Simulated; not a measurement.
Computed results, one entry a study.

**How cost and error scale: (5,5) carbon nanotube bundle (80 atoms) repeated**

The cell holds 80 atoms: 80 C. Cell: a = 10.081 Å, b = 10.081 Å, c = 9.840 Å, α = 90.0°, β = 90.0°, γ = 120.0°. It derives from C (graphene). graphene sheet (a = 2.46 A) rolled into an (5,5) tube of diameter 6.78 A, 4 periods, hexagonal bundle with 3.3 A between walls; not relaxed, displaced by a Gaussian of 0.02 A. The structure's axis is c.

| Item | Value |
| --- | --- |
| method | Kohn-Sham DFT, PBE+D3(BJ), PAW (set soft_2), plane waves (and 1 further level or step) |
| program | unnamed code |
| settings of one run | cutoff 420 eV, 4×4×4 k-mesh, Fermi-Dirac occupations, smearing width 0.05 eV, threads 5, outputs asked (dos, eigenvalues, forces, populations, stress), repeats 1×1×1, PAW set soft 2 |
| cost | 7 runs, 2.8 min in all on 1 × NVIDIA H100 80GB HBM3 with 5 threads of AMD EPYC 7R13 (Zen 3), shared host (the runs of this entry) |
| notes | Each time is a single run, so ratios and crossover are rough. The bases also began from different starting densities. The geometry was built by rule, was displaced at random and isn’t relaxed at this level: its force components are 1.2 eV/Å r.m.s. |
| free energy per atom | -250.8608 eV/atom |
| density | 1.842 g/cm³ |
| pressure | 5.904 GPa |
| r.m.s. force component | 1.173 eV/Å |
| wall time of the 7 DFT runs | 2.8 min |

Repeating the cell at Γ samples more k-points: in plane waves the energy difference from the dense mesh goes from -4.26 meV/atom at 80 atoms to -3.03 at 640, and the force difference from 274 to 31 meV/Å. With plane waves, the time grows as the 0.7 power of the atom count between the two largest sizes, 80 and 640 atoms. The smaller run is short enough for fixed overheads to flatten this slope.

[Hosts, paths, dates, database ids (printed as entryN), source tags and the programs' standing remarks are cut or masked in the printed files.]
